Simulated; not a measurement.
**Rb2CoF6 (started from the K2PtCl6 type) (Fm-3m): how robust is the cRPA U?**

What does U in Rb2CoF6 (started from the K2PtCl6 type) (Fm-3m) depend on besides the window?

Calculated with an electronic-structure code; constrained RPA on LDA, plane waves, PAW.

The structure was built from a prototype and need not be the compound's stable phase.

## (1) The structure

The structure is cubic, space group Fm-3m (No. 225). Conventional cell: a = 8.111 Å, b = 8.111 Å, c = 8.111 Å, α = 90.00°, β = 90.00°, γ = 90.00°. Nearest to Rb lie 12 F at 2.88 Å. Nearest to Co lie 6 F at 1.77 Å. F has 1 Co at 1.77 Å and 4 Rb at 2.88 Å nearest. Farther neighbours and most contacts between anions are not listed.

The structure was relaxed with LDA. The structure type comes from a generator and need not be one that this composition takes. The structure was generated from a model, not taken from a measurement. The runs that relaxed it are not among those shown. The program's search for lower electronic states was switched off, so nothing shows that the state found is the lowest. The default PAW set here is soft_2. Its files were made with PBE.

## (2) Base: Co t2g, bands v3 to v1, 4×4×4 mesh, medium accuracy

Constrained RPA screens the interaction with every transition except those inside the target bands, which a later many-body model would treat itself.

The input, input.yaml:

```yaml
crystal:
  lattice:
    - [4.05546486, 0.0, 4.05546486]
    - [4.05546486, 4.05546486, 0.0]
    - [0.0, 4.05546486, 4.05546486]
  atoms:
    - { symbol: Rb, position: [0.25, 0.25, 0.25] }
    - { symbol: Rb, position: [0.75, 0.75, 0.75] }
    - { symbol: Co, position: [0.0, 0.0, 0.0] }
    - { symbol: F, position: [0.218288492, 0.218288492, 0.781711508] }
    - { symbol: F, position: [0.781711508, 0.781711508, 0.218288492] }
    - { symbol: F, position: [0.218288492, 0.781711508, 0.218288492] }
    - { symbol: F, position: [0.781711508, 0.218288492, 0.781711508] }
    - { symbol: F, position: [0.781711508, 0.218288492, 0.218288492] }
    - { symbol: F, position: [0.218288492, 0.781711508, 0.781711508] }
kpoints:
  mp_grid: { grid: [8, 8, 8] }
hamiltonian:
  xc: lda
scf:
  occupations: { method: gaussian, width: 0.08 }
  n_extra_bands: 19
  max_iter: 150
  lower_state_search: "off"
output:
  crpa:
    kmesh: [4, 4, 4]
    target_bands: [v3, v1]
    projections: [{ species: Co, l: d, shell: 3, orbitals: [dxz, dyz, dxy] }]
  local_orbitals:
    kmesh: [8, 8, 8]
    orbitals: [{ species: Co, l: d, shell: 3, orbitals: [dxz, dyz, dxy] }]
    window: { bands: [v3, v1] }
    seedname: lo
```

Run with:

```console
$ dft run input.yaml --threads 4 --pin off --max-ram 14745MiB --backend cpu --events-out ev --progress --plain --runs-dir out
```

Numbers of over 12 decimals in the logs are rounded to 6 here.

The program printed:

```text
scf.n_extra_bands = 19 over 39 filled bands (N_el = 77.0): the run solves 58 bands
Engine: dft, aarch64-unknown-linux-gnu
Pseudopotentials: kind: paw
Pseudopotential: Rb, paw, valence charge 9, recommended cutoff 420 eV (normal), Rb.paw
Pseudopotential: Co, paw, valence charge 17, recommended cutoff 420 eV (normal), Co.paw
Pseudopotential: F, paw, valence charge 7, recommended cutoff 420 eV (normal), F.paw
Functional definition: SPW92
  exchange = slater_x
  correlation = pw_c
Crystal: 9 atoms, lattice volume = 133.399 Å³
Basis set: ecut = 420 eV, 2637 PW (Γ)
Bands: 58, of which v1, the nominal top of the filled ones, is band 39 counted from 1 (38 counted from 0)
Symmetry: 48 space group operations
Space group: Fm-3m (ITA 225), of the structure as read, at distance tolerance 5.1e-5 Å
k-points: 29 of 512
Non-local potential: Rb, projectors of the file, l = 0: 3, l = 1: 2, l = 2: 2
Non-local potential: Co, projectors of the file, l = 0: 3, l = 1: 2, l = 2: 3, l = 3: 1
Non-local potential: F, projectors of the file, l = 0: 2, l = 1: 2, l = 2: 1
PAW form: soft (Blöchl's): semilocal exchange-correlation on the pseudo side does not see the compensation charge
PAW frozen core: Rb, regenerated for the run's functional, and the local potential with it (the file was generated under x = pbe(κ = 0.804, μ = 0.219515), c = pbe(β = 0.066725))
PAW frozen core: Co, regenerated for the run's functional, and the local potential with it (the file was generated under x = pbe(κ = 0.804, μ = 0.219515), c = pbe(β = 0.066725))
PAW frozen core: F, regenerated for the run's functional, and the local potential with it (the file was generated under x = pbe(κ = 0.804, μ = 0.219515), c = pbe(β = 0.066725))
PAW one-centre angular grid: Rb, 110 points (default); XC on 64 Gauss nodes
PAW one-centre angular grid: Co, 590 points (default); XC on 64 Gauss nodes
PAW one-centre angular grid: F, 110 points (default); XC on 64 Gauss nodes
Initial density: superposition of atomic densities (neutral atoms: chi_scale 0, normalization atom), corrected by the library's trained network
Initial wavefunctions: pseudopotential atomic-orbital guess
Functional: x = slater, c = lda
SCF iter   1: F=—  HF=-16170.937253 eV  |F-HF|=—  |Δ(HF+E_count)|=         —  Δρ=1.88e-2  dr2=3.42e-1  ethr=1.77e-3  ⟨swp⟩=6.1  Hψ=7501  notcnv=0  defer=182
preconditioner: auto → LDOS  [insulator: Δε(μ)=1.885 eV  Ē_g=18.812 eV  σ=0.080 eV  W_gap=0.53  n_scr=26 (ndim 8)  ℏωp=26.7 eV  f_vac=0.140  D(μ)=21.61/eV (n_scr^D=338)  ε∞_Penn≈3.0  β→1.0]
SCF iter   2: F=—  HF=-16170.870374 eV  |F-HF|=—  |Δ(HF+E_count)|=   6.69e-2  Δρ=1.26e-2  dr2=1.08e-1  ethr=4.44e-4  ⟨swp⟩=2.4  Hψ=3040  notcnv=0  defer=328
[...]
SCF iter  11: F=-16170.848056 eV  HF=-16170.848056 eV  |F-HF|=5.28e-11  |Δ(HF+E_count)|=   9.79e-9  Δρ=6.37e-7  dr2=3.07e-10  ethr=1.30e-10  ⟨swp⟩=10.2  Hψ=7006  notcnv=0
SCF 1 converged in 11 iterations: F = -16170.848056 eV  dr2 = 3.07e-10
[...]
NSCF: frozen V_eff on 32 k-points
NSCF: frozen V_eff on 8 k-points
[...]
cRPA screening: q 1/64
cRPA screening: q 2/64
cRPA screening: q 10/64 (q-point 3)
cRPA screening: q 14/64 (q-point 6)
cRPA screening: q 20/64 (q-point 7)
cRPA screening: q 44/64 (q-point 8)
cRPA screening: q 56/64 (q-point 11)
cRPA screening: q 59/64 (q-point 28)
SCF converged after 11 iterations
Free energy (F): -16170.848056 eV
Harris-Foulkes:  -16170.848056 eV  (|F-HF|=5.28e-11)
Internal energy: -16170.777688 eV  (E = F + TS)
E sigma→0 (E₀):  -16170.812872 eV
Entropy (-TS):   -0.070368 eV (-7.819 meV/atom)
Fermi energy:    3.230925 eV
--- Per-component energies (eV) ---
  E_band       = -848.096444
  E_kinetic    = 2065.864658
  E_local      = -10408.155281  (includes V_loc(G=0)·N_el)
  E_nonlocal   = 1259.071628
  E_hartree    = 4133.259349
  E_xc         = -883.650688
  E_vxc        = -1083.083239  (∫ρ·V_xc dr)
  E_paw        = -7612.005568  (= ΣΔE_a)
  E_vpaw       = -948.325662  (= ΣTr[D̂ρ^β])
  E_aug_tail   = 0.012507  (compensation charges beyond the density's cutoff)
  E_ewald      = -4726.814572
  E_core_change = 1.640279  (= ΣΔE_core)
  E_smearing   = -0.070368  (= −TS)
  E_closure    = -0.000000  (closes the sum)
  Σ components = -16170.848056   (vs F -16170.848056, Δ=0.00e0)
--- Band table (eV; the first three rows and the last of 29) ---
  k-point 0: bands = [... 35 lower, 1.6470, 3.1838, 3.1838, 3.1838, 5.4739, 5.4739, 9.8624, 11.7509, ... 15 higher]
  k-point 1: bands = [... 35 lower, 1.6319, 3.1689, 3.1846, 3.1846, 5.4575, 5.4575, 10.0660, 11.8900, ... 15 higher]
  k-point 2: bands = [... 35 lower, 1.5937, 3.1337, 3.1863, 3.1863, 5.4192, 5.4192, 10.6130, 12.2805, ... 15 higher]
  k-point 28: bands = [... 35 lower, 1.5178, 3.1105, 3.1105, 3.2227, 5.2035, 5.4048, 12.6670, 12.7197, ... 15 higher]
--- cRPA (band scheme, projected local orbitals): target bands 37..39 (1-based), 3 Wannier function(s), 4×4×4 mesh, 78 bands' worth read of 83 solved, ecut_chi 136.0 eV, v(q+G=0) probe_charge, pair densities all_electron ---
  bands read: the sum over 78 bands ends inside a degenerate multiplet in 15 slots, whose members it reads at an even weight; the widest, k=0: bands 78 to 79 (counted from 1) at 1/2 each
  χ-basis size per q: N_G = 468..531
  window electrons = 5.0000, filled by tetrahedron_uncorrected; constrained ε̄⁻¹(q = 0, 0) head = 0.415169; min gauge Gram eig = 0.6328
  Kanamori averages over each shell's own Wannier functions (sites counted from 0, functions from 1):
    Site 2, 3D, 3 of 5 d orbitals (Wannier functions 1, 2, 3; wannier90's mr 2, 3, 5):
      screened: U = 5.6373 eV, U' = 4.6537 eV, J = 0.4199 eV
      screened, to within: U = 6.9e-3 eV, U' = 6.9e-3 eV, J = 5.3e-4 eV
      bare: V = 17.8827 eV, V' = 16.5122 eV, J = 0.5646 eV
  Hermiticity witness max|P − P†| over intra, direct and exchange elements: 3.55e-15 eV (screened), 1.22e-25 eV (bare)
  Reality witness max|Im| over intra, direct and exchange elements: 7.51e-21 eV (screened), 1.47e-20 eV (bare)
```

Run time: 99 s. Hardware: 4 threads of Arm Neoverse V2, shared host; peak memory 0.99 GiB.

This step gave:

* U: 5.637 eV
* U prime (inter-orbital): 4.654 eV
* J: 0.4199 eV
* bare V: 17.88 eV
* bare J: 0.5646 eV
* stated bound on U: 0.006825 eV
* U over bare V: 0.3152
* electrons in the window: 5.000
* head of the constrained inverse dielectric matrix: 0.4152
* least eigenvalue of the projection's overlap: 0.6328
* target functions: 3
* bands in the sums: 78
* r.m.s. miss of the model bands: 3.03e-5 eV
* width of the target bands: 0.2350 eV
* weight of the projected orbitals in the window: 0.6550

On the Co t2g shell, screening brings the on-site interaction from 17.9 eV down to U = 5.64 eV.

## (3) Changed: 2×2×2 mesh

Changes to input.yaml since step 2:

```diff
@@ -26,9 +26,4 @@
   crpa:
-    kmesh: [4, 4, 4]
+    kmesh: [2, 2, 2]
     target_bands: [v3, v1]
     projections: [{ species: Co, l: d, shell: 3, orbitals: [dxz, dyz, dxy] }]
-  local_orbitals:
-    kmesh: [8, 8, 8]
-    orbitals: [{ species: Co, l: d, shell: 3, orbitals: [dxz, dyz, dxy] }]
-    window: { bands: [v3, v1] }
-    seedname: lo
```

The program printed:

```text
[...]
Crystal: 9 atoms, lattice volume = 133.399 Å³
Basis set: ecut = 420 eV, 2637 PW (Γ)
Bands: 58, of which v1, the nominal top of the filled ones, is band 39 counted from 1 (38 counted from 0)
Symmetry: 48 space group operations
[...]
k-points: 29 of 512
[...]
SCF iter   1: F=—  HF=-16170.937253 eV  |F-HF|=—  |Δ(HF+E_count)|=         —  Δρ=1.88e-2  dr2=3.42e-1  ethr=1.77e-3  ⟨swp⟩=6.1  Hψ=7501  notcnv=0  defer=182
[...]
SCF iter  11: F=-16170.848056 eV  HF=-16170.848056 eV  |F-HF|=5.28e-11  |Δ(HF+E_count)|=   9.79e-9  Δρ=6.37e-7  dr2=3.07e-10  ethr=1.30e-10  ⟨swp⟩=10.2  Hψ=7006  notcnv=0
SCF 1 converged in 11 iterations: F = -16170.848056 eV  dr2 = 3.07e-10
[...]
NSCF: frozen V_eff on 3 k-points
[...]
cRPA screening: q 1/8
cRPA screening: q 2/8
cRPA screening: q 6/8 (q-point 4)
SCF converged after 11 iterations
Free energy (F): -16170.848056 eV
[...]
Internal energy: -16170.777688 eV  (E = F + TS)
E sigma→0 (E₀):  -16170.812872 eV
Entropy (-TS):   -0.070368 eV (-7.819 meV/atom)
Fermi energy:    3.230925 eV
[...]
--- Band table (eV; the first three rows and the last of 29) ---
  k-point 0: bands = [... 35 lower, 1.6470, 3.1838, 3.1838, 3.1838, 5.4739, 5.4739, 9.8624, 11.7509, ... 15 higher]
  k-point 1: bands = [... 35 lower, 1.6319, 3.1689, 3.1846, 3.1846, 5.4575, 5.4575, 10.0660, 11.8900, ... 15 higher]
  k-point 2: bands = [... 35 lower, 1.5937, 3.1337, 3.1863, 3.1863, 5.4192, 5.4192, 10.6130, 12.2805, ... 15 higher]
  k-point 28: bands = [... 35 lower, 1.5178, 3.1105, 3.1105, 3.2227, 5.2035, 5.4048, 12.6670, 12.7197, ... 15 higher]
[...]
χ-basis size per q: N_G = 468..531
[...]
Site 2, 3D, 3 of 5 d orbitals (Wannier functions 1, 2, 3; wannier90's mr 2, 3, 5):
      screened: U = 5.6770 eV, U' = 4.6922 eV, J = 0.4204 eV
      screened, to within: U = 7.2e-3 eV, U' = 7.2e-3 eV, J = 5.6e-4 eV
      bare: V = 17.9751 eV, V' = 16.6036 eV, J = 0.5652 eV
[...]
```

It took 14 s on 4 threads; peak memory 0.75 GiB.

This step gave:

| Property | Result |
| --- | --- |
| U | 5.677 eV |
| U prime (inter-orbital) | 4.692 eV |
| J | 0.4204 eV |
| bare V | 17.98 eV |
| bare J | 0.5652 eV |
| stated bound on U | 0.007176 eV |
| U over bare V | 0.3158 |
| electrons in the window | 5.000 |
| head of the constrained inverse dielectric matrix | 0.4130 |
| least eigenvalue of the projection's overlap | 0.6328 |
| target functions | 3 |
| bands in the sums | 78 |
| width of the target bands | 0.2350 eV |
| weight of the projected orbitals in the window | 0.6550 |

On the Co t2g shell, screening brings the on-site interaction from 18.0 eV down to U = 5.68 eV.

## (4) Changed: accuracy high

Changes to input.yaml since step 3:

```diff
@@ -26,4 +26,5 @@
   crpa:
-    kmesh: [2, 2, 2]
+    kmesh: [4, 4, 4]
     target_bands: [v3, v1]
     projections: [{ species: Co, l: d, shell: 3, orbitals: [dxz, dyz, dxy] }]
+    accuracy: high
```

The program printed:

```text
[...]
Crystal: 9 atoms, lattice volume = 133.399 Å³
Basis set: ecut = 420 eV, 2637 PW (Γ)
Bands: 58, of which v1, the nominal top of the filled ones, is band 39 counted from 1 (38 counted from 0)
Symmetry: 48 space group operations
[...]
k-points: 29 of 512
[...]
k-point 28: bands = [... 35 lower, 1.5178, 3.1105, 3.1105, 3.2227, 5.2035, 5.4048, 12.6670, 12.7197, ... 15 higher]
[...]
χ-basis size per q: N_G = 468..531
[...]
Site 2, 3D, 3 of 5 d orbitals (Wannier functions 1, 2, 3; wannier90's mr 2, 3, 5):
      screened: U = 5.6375 eV, U' = 4.6539 eV, J = 0.4199 eV
      screened, to within: U = 2.5e-3 eV, U' = 2.5e-3 eV, J = 8.1e-5 eV
      bare: V = 17.8827 eV, V' = 16.5122 eV, J = 0.5646 eV
[...]
[key lines of the parts left out:]
SCF converged after 11 iterations
Free energy (F): -16170.848056 eV
Fermi energy:    3.230925 eV
```

It took 1.8 min on 4 threads; peak memory 1.1 GiB.

Numbers from this step:

```
U                                                 : 5.638 eV
U prime (inter-orbital)                           : 4.654 eV
J                                                 : 0.4199 eV
bare V                                            : 17.88 eV
bare J                                            : 0.5646 eV
stated bound on U                                 : 0.002402 eV
U over bare V                                     : 0.3152
electrons in the window                           : 5.000
head of the constrained inverse dielectric matrix : 0.4152
least eigenvalue of the projection's overlap      : 0.6328
target functions                                  : 3
bands in the sums                                 : 78
width of the target bands                         : 0.2350 eV
weight of the projected orbitals in the window    : 0.6550
```

On the Co t2g shell, screening brings the on-site interaction from 17.9 eV down to U = 5.64 eV.

## (5) Changed: sums over states

Changes to input.yaml since step 4:

```diff
@@ -29,2 +29,4 @@
     projections: [{ species: Co, l: d, shell: 3, orbitals: [dxz, dyz, dxy] }]
-    accuracy: high
+    accuracy: sum_over_states
+    n_empty_bands: 78
+    ecut_chi: 70
```

The program printed:

```text
[...]
Crystal: 9 atoms, lattice volume = 133.399 Å³
Basis set: ecut = 420 eV, 2637 PW (Γ)
Bands: 58, of which v1, the nominal top of the filled ones, is band 39 counted from 1 (38 counted from 0)
Symmetry: 48 space group operations
[...]
k-points: 29 of 512
[...]
χ-basis size per q: N_G = 168..190
[...]
U and J over all bands: no bound (output.crpa.accuracy: sum_over_states); those below are of the sums over the bands read on the sphere of ecut_chi, with what the atoms add
[...]
Site 2, 3D, 3 of 5 d orbitals (Wannier functions 1, 2, 3; wannier90's mr 2, 3, 5):
      screened: U = 5.8737 eV, U' = 4.7980 eV, J = 0.4803 eV
      bare: V = 17.8827 eV, V' = 16.5122 eV, J = 0.5646 eV
[...]
[key lines of the parts left out:]
SCF converged after 11 iterations
Free energy (F): -16170.848056 eV
Fermi energy:    3.230925 eV
```

Run time: 16 s. Hardware: 4 threads; peak memory 0.84 GiB.

This variant gives U = 5.87 eV against 5.64 eV. It is a finite sum over empty states with no bound on its error and stays out of the table below.

[end of part 1 of 2]

[Paths, hosts, dates, memory and timing lines, banners, echoed tables and standing remarks are left out of the program output.]

[Logs are printed without paths, hosts, clocks, repeated set-up lines and the standing remarks that a program may print on its own settings, such as how far it seeks lower states.]

[Runs of the session that timed out or met a known fault of the program may be left out.]

[Hosts, paths, dates, database ids (printed as entryN), source tags and the programs' standing remarks are cut or masked in the printed files.]
